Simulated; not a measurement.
# Puckered SnS bilayer (AB) in a perpendicular field, part 3 of 3

What dipole does a perpendicular field induce in the puckered SnS bilayer (AB), and does the gap follow? A positive field points along +c.

Plane-wave DFT, PBE-D3(BJ), built-in PAW.

So far, gap along the path (eV): step 3 (atoms held, field 0, start network) 1.15; step 6 (field 0.1 V/Å) 1.15; step 7 (field -0.1 V/Å) 1.15; step 8 (field 0.2 V/Å) 1.14; step 9 (field -0.2 V/Å) 1.14.

## Step 10: Single point, field 0.3 V/Å

input.yaml reads:

```yaml
crystal:
  lattice:
    - [4.1783794672, 0.0, 0.0]
    - [0.0, 4.0418279407, 0.0]
    - [0.0, 0.0, 26.5380209556]
  atoms:
    - { symbol: Sn, position: [0.0292678552, 0.0, 0.339136065] }
    - { symbol: S, position: [0.4669855454, 0.5, 0.3511173414] }
    - { symbol: S, position: [0.9677864851, 0.0, 0.4363862852] }
    - { symbol: Sn, position: [0.5359601143, 0.5, 0.4485183271] }
    - { symbol: Sn, position: [0.0359601143, 0.5, 0.5514816729] }
    - { symbol: S, position: [0.4677864851, 0.0, 0.5636137148] }
    - { symbol: S, position: [0.9669855454, 0.5, 0.6488826586] }
    - { symbol: Sn, position: [0.5292678552, 0.0, 0.660863935] }
kpoints:
  mp_grid: { grid: [10, 12, 1] }
  band_path:
    path:
      - [0, 0, 0]
      - [0.5, 0, 0]
      - [0.5, 0.5, 0]
      - [0, 0, 0]
      - [0, 0.5, 0]
      - [0.5, 0.5, 0]
    npoints: 16
hamiltonian:
  xc: pbe
  dispersion: d3bj
scf:
  occupations: { method: fermi_dirac, width: 0.02585 }
  convergence: { dr2_threshold: 1.0e-10 }
efield:
  axis: 3
  dipole_correction: true
  ramp_position: 0.963
  ramp_width: 0.074
  amplitude: 0.3
output:
  write_potential: true
  write_density: true
  volumetric_format: npy
```

Command:

```bash
$ dft run input.yaml --threads 4 --pin off --max-ram 8192MiB --backend cpu --events-out ev --progress --plain --runs-dir out
```

Numbers of over 12 decimals in the logs are rounded to 6 here.

The program printed:

```text
[...]
Crystal: 8 atoms, lattice volume = 448.182 Å³
Basis set: ecut = 420 eV, 8733 PW (Γ)
Bands: 48, of which v1, the nominal top of the filled ones, is band 40 counted from 1 (39 counted from 0)
Symmetry: 2 space group operations
k-points: 42 of 120 (time reversal used)
[...]
k-point 0: bands = [... 36 lower, -0.8788, -0.8740, 0.5710, 0.7121, 2.1180, 3.5333, 4.1474, 4.2841, ... 4 higher]
  k-point 1: bands = [... 36 lower, -0.8380, -0.6540, 0.5407, 0.6725, 2.1762, 3.5731, 4.2100, 4.3459, ... 4 higher]
  k-point 2: bands = [... 36 lower, -0.4225, -0.2602, 0.4053, 0.5810, 2.3563, 3.6462, 3.8585, 4.0089, ... 4 higher]
  k-point 41: bands = [... 36 lower, -0.8767, -0.7613, -0.7343, -0.6558, 3.9840, 4.0443, 4.2239, 4.4312, ... 4 higher]
[key lines of the parts left out:]
SCF converged after 15 iterations
Free energy (F): -27710.790359 eV
Fermi energy:    1.534410 eV
Dipole field:    D = 0.120876 V/Å  (p = 0.299388 e·Å, saw-weighted, corrected)
```

The job ended after 35 s (4 threads of Intel Xeon Platinum 8488C (Sapphire Rapids), shared host; peak memory 1.4 GiB).

The dipole is 0.299 e·Å, and the gap 1.119 eV.

## Step 11: Single point, field -0.3 V/Å

Edit input.yaml of step 10 so:

```diff
@@ -36,3 +36,3 @@
   ramp_width: 0.074
-  amplitude: 0.3
+  amplitude: -0.3
 output:
```

The program printed:

```text
[...]
Crystal: 8 atoms, lattice volume = 448.182 Å³
Basis set: ecut = 420 eV, 8733 PW (Γ)
Bands: 48, of which v1, the nominal top of the filled ones, is band 40 counted from 1 (39 counted from 0)
Symmetry: 2 space group operations
k-points: 42 of 120 (time reversal used)
[...]
k-point 0: bands = [... 36 lower, -0.8788, -0.8740, 0.5710, 0.7121, 2.1180, 3.5333, 4.1474, 4.2840, ... 4 higher]
  k-point 1: bands = [... 36 lower, -0.8380, -0.6540, 0.5407, 0.6725, 2.1762, 3.5731, 4.2100, 4.3458, ... 4 higher]
  k-point 2: bands = [... 36 lower, -0.4225, -0.2602, 0.4053, 0.5810, 2.3563, 3.6462, 3.8585, 4.0089, ... 4 higher]
  k-point 41: bands = [... 36 lower, -0.8767, -0.7613, -0.7343, -0.6558, 3.9840, 4.0443, 4.2239, 4.4312, ... 4 higher]
[key lines of the parts left out:]
SCF converged after 15 iterations
Free energy (F): -27710.790359 eV
Fermi energy:    1.534410 eV
Dipole field:    D = -0.120876 V/Å  (p = -0.299388 e·Å, saw-weighted, corrected)
```

The job ended after 37 s (4 threads; peak memory 1.4 GiB; 2.4 min of CPU time).

The dipole is -0.299 e·Å, and the gap 1.119 eV.

## Step 12: Single point, field 0.4 V/Å

Edit input.yaml of step 11 so:

```diff
@@ -34,5 +34,5 @@
   dipole_correction: true
-  ramp_position: 0.963
-  ramp_width: 0.074
-  amplitude: -0.3
+  ramp_position: 0.928
+  ramp_width: 0.1439
+  amplitude: 0.4
 output:
```

The program printed:

```text
[...]
Crystal: 8 atoms, lattice volume = 448.182 Å³
Basis set: ecut = 420 eV, 8733 PW (Γ)
Bands: 48, of which v1, the nominal top of the filled ones, is band 40 counted from 1 (39 counted from 0)
Symmetry: 2 space group operations
k-points: 42 of 120 (time reversal used)
[...]
k-point 0: bands = [... 36 lower, -0.8704, -0.8603, 0.5466, 0.7293, 2.0990, 3.4541, 4.0560, 4.1599, ... 4 higher]
  k-point 1: bands = [... 36 lower, -0.8433, -0.6440, 0.5153, 0.6907, 2.1576, 3.4981, 4.0952, 4.2504, ... 4 higher]
  k-point 2: bands = [... 36 lower, -0.4433, -0.2468, 0.3851, 0.5945, 2.3385, 3.5848, 3.8600, 4.0069, ... 4 higher]
  k-point 41: bands = [... 36 lower, -0.9036, -0.7819, -0.7140, -0.6416, 3.9697, 4.0500, 4.1835, 4.4596, ... 4 higher]
[key lines of the parts left out:]
SCF converged after 15 iterations
Free energy (F): -27710.825295 eV
Fermi energy:    1.528352 eV
Dipole field:    D = 0.161236 V/Å  (p = 0.399351 e·Å, saw-weighted, corrected)
```

Run time: 36 s. Hardware: 4 threads; peak memory 1.4 GiB; 2.3 min of CPU time.

The dipole is 0.399 e·Å, and the gap 1.095 eV.

## Step 13: Single point, field -0.4 V/Å

Edit input.yaml of step 12 so:

```diff
@@ -36,3 +36,3 @@
   ramp_width: 0.1439
-  amplitude: 0.4
+  amplitude: -0.4
 output:
```

The program printed:

```text
[...]
Crystal: 8 atoms, lattice volume = 448.182 Å³
Basis set: ecut = 420 eV, 8733 PW (Γ)
Bands: 48, of which v1, the nominal top of the filled ones, is band 40 counted from 1 (39 counted from 0)
Symmetry: 2 space group operations
k-points: 42 of 120 (time reversal used)
[...]
k-point 0: bands = [... 36 lower, -0.8711, -0.8609, 0.5460, 0.7287, 2.0983, 3.4536, 4.0558, 4.1594, ... 4 higher]
  k-point 1: bands = [... 36 lower, -0.8439, -0.6446, 0.5147, 0.6901, 2.1569, 3.4975, 4.0950, 4.2499, ... 4 higher]
  k-point 2: bands = [... 36 lower, -0.4440, -0.2474, 0.3844, 0.5939, 2.3379, 3.5842, 3.8594, 4.0063, ... 4 higher]
  k-point 41: bands = [... 36 lower, -0.9043, -0.7825, -0.7146, -0.6422, 3.9690, 4.0494, 4.1829, 4.4590, ... 4 higher]
[key lines of the parts left out:]
SCF converged after 15 iterations
Free energy (F): -27710.825295 eV
Fermi energy:    1.527718 eV
Dipole field:    D = -0.161236 V/Å  (p = -0.399351 e·Å, saw-weighted, corrected)
```

It took 38 s on 4 threads; peak memory 1.4 GiB.

The dipole is -0.399 e·Å, and the gap 1.095 eV.

## Step 14: Response, atoms held

This step: plane-wave DFT, PBE-D3(BJ), built-in PAW; response to a field along the normal, atoms held.

The dipoles give the slope, and the difference of two potentials shows where the field is screened.

This step gave:

- equivalent conductor thickness p/(ε₀AE): 10.69 Å
- distance between the outer atoms: 8.538 Å

The dipole of the cell by applied field:

| applied field (V/Å) | dipole of the cell (e·Å) |
| --- | --- |
| -0.400 | -0.399 |
| -0.300 | -0.299 |
| -0.200 | -0.200 |
| -0.100 | -0.0998 |
| -0.050 | -0.0499 |
| 0.000 | 4.2e-7 |
| 0.050 | 0.0499 |
| 0.100 | 0.0998 |
| 0.200 | 0.200 |
| 0.300 | 0.299 |
| 0.400 | 0.399 |

Local field over the applied field, running mean. From the potentials at -0.05 and 0.05 V/Å; running mean over 2.8 Å. Table of local field over applied field by z:

| z (Å) | local field over applied field |
| --- | --- |
| 4.5 | 0.997 |
| 5.0 | 0.990 |
| 5.5 | 0.975 |
| 6.0 | 0.936 |
| 6.5 | 0.856 |
| 7.0 | 0.720 |
| 7.5 | 0.552 |
| 8.0 | 0.387 |
| 8.5 | 0.247 |
| 9.0 | 0.131 |
| 9.5 | 0.0668 |
| 10.0 | 0.0582 |
| 10.5 | 0.0614 |
| 11.0 | 0.0537 |
| 11.5 | 0.0564 |
| 12.0 | 0.0800 |
| 12.5 | 0.0936 |
| 13.0 | 0.0884 |
| 13.5 | 0.0880 |
| 14.0 | 0.0938 |
| 14.5 | 0.0818 |
| 15.0 | 0.0579 |
| 15.5 | 0.0531 |
| 16.0 | 0.0610 |
| 16.5 | 0.0586 |
| 17.0 | 0.0645 |
| 17.5 | 0.125 |
| 18.0 | 0.237 |
| 18.5 | 0.376 |
| 19.0 | 0.539 |
| 19.5 | 0.708 |
| 20.0 | 0.847 |
| 20.5 | 0.932 |
| 21.0 | 0.973 |
| 21.5 | 0.990 |
| 22.0 | 0.996 |

Electrons, planar mean, per unit field. Table of induced electron density by z:

| z (Å) | induced electron density (e/Å³ per V/Å) |
| --- | --- |
| 4.5 | 1.2e-5 |
| 5.0 | 3.6e-5 |
| 5.5 | 1.0e-4 |
| 6.0 | 2.7e-4 |
| 6.5 | 6.7e-4 |
| 7.0 | 0.00156 |
| 7.5 | 0.00297 |
| 8.0 | 0.00365 |
| 8.5 | 0.00171 |
| 9.0 | -3.6e-4 |
| 9.5 | -6.9e-4 |
| 10.0 | 5.9e-4 |
| 10.5 | -1.5e-4 |
| 11.0 | -4.3e-4 |
| 11.5 | 0.00107 |
| 12.0 | -8.7e-5 |
| 12.5 | -0.00121 |
| 13.0 | -8.6e-4 |
| 13.5 | 7.4e-4 |
| 14.0 | 0.00126 |
| 14.5 | 2.2e-4 |
| 15.0 | -0.00106 |
| 15.5 | 3.7e-4 |
| 16.0 | 2.2e-4 |
| 16.5 | -5.9e-4 |
| 17.0 | 5.7e-4 |
| 17.5 | 4.8e-4 |
| 18.0 | -0.00153 |
| 18.5 | -0.00359 |
| 19.0 | -0.00308 |
| 19.5 | -0.00165 |
| 20.0 | -7.2e-4 |
| 20.5 | -2.9e-4 |
| 21.0 | -1.1e-4 |
| 21.5 | -3.9e-5 |
| 22.0 | -1.3e-5 |

The smaller of the gaps on the path and on the k-mesh, counted as 0 under 0.03 eV. Gap against applied field:

| applied field (V/Å) | gap (eV) |
| --- | --- |
| -0.400 | 1.09 |
| -0.300 | 1.12 |
| -0.200 | 1.14 |
| -0.100 | 1.15 |
| -0.050 | 1.15 |
| 0.000 | 1.15 |
| 0.050 | 1.15 |
| 0.100 | 1.15 |
| 0.200 | 1.14 |
| 0.300 | 1.12 |
| 0.400 | 1.09 |

By hand: between -0.05 and 0.05 V/Å the dipole changes by 0.09974 e·Å, a slope of 0.9974 e·Å²/V. A perfect conductor of thickness t has p = ε₀AEt, so t = 180.95 × 0.9974 / 16.888 = 10.69 Å (e/ε₀ = 180.95 V·Å, A in Å²).

The induced dipole is that of a conductor 10.69 Å thick.

## Step 15: Outcome

```yaml
gap_without_field: 1.15 eV
ionisation_energy_upper_face: 4.44 eV
electron_affinity_upper_face: 3.29 eV
equivalent_conductor_thickness_atoms_held: 10.7 Å
```

In words: The induced dipole equals that of a perfect conductor 10.69 Å thick, while the outer atoms lie 8.54 Å apart; an out-of-plane ε follows only once a thickness t is chosen, by 1 − 1/ε = 10.69 Å / t. The gap goes from 1.15 eV to 1.09 eV at -0.4 V/Å. With the field reversed the gap is 1.09 eV at 0.4 V/Å. Semilocal functionals give gaps that are too small, and excitons are not included. Spin-orbit coupling is left out, which matters for the bands of elements this heavy.

[Logs are printed without paths, hosts, clocks, repeated set-up lines and the standing remarks that a program may print on its own settings, such as how far it seeks lower states.]

[Hosts, paths, dates, database ids (printed as entryN), source tags and the programs' standing remarks are cut or masked in the printed files.]

[Maps of the electrostatic potential energy from the program leave out the sawtooth potential of an applied field or a dipole correction, so their vacuum need not be flat; planar profiles and work functions include it.]
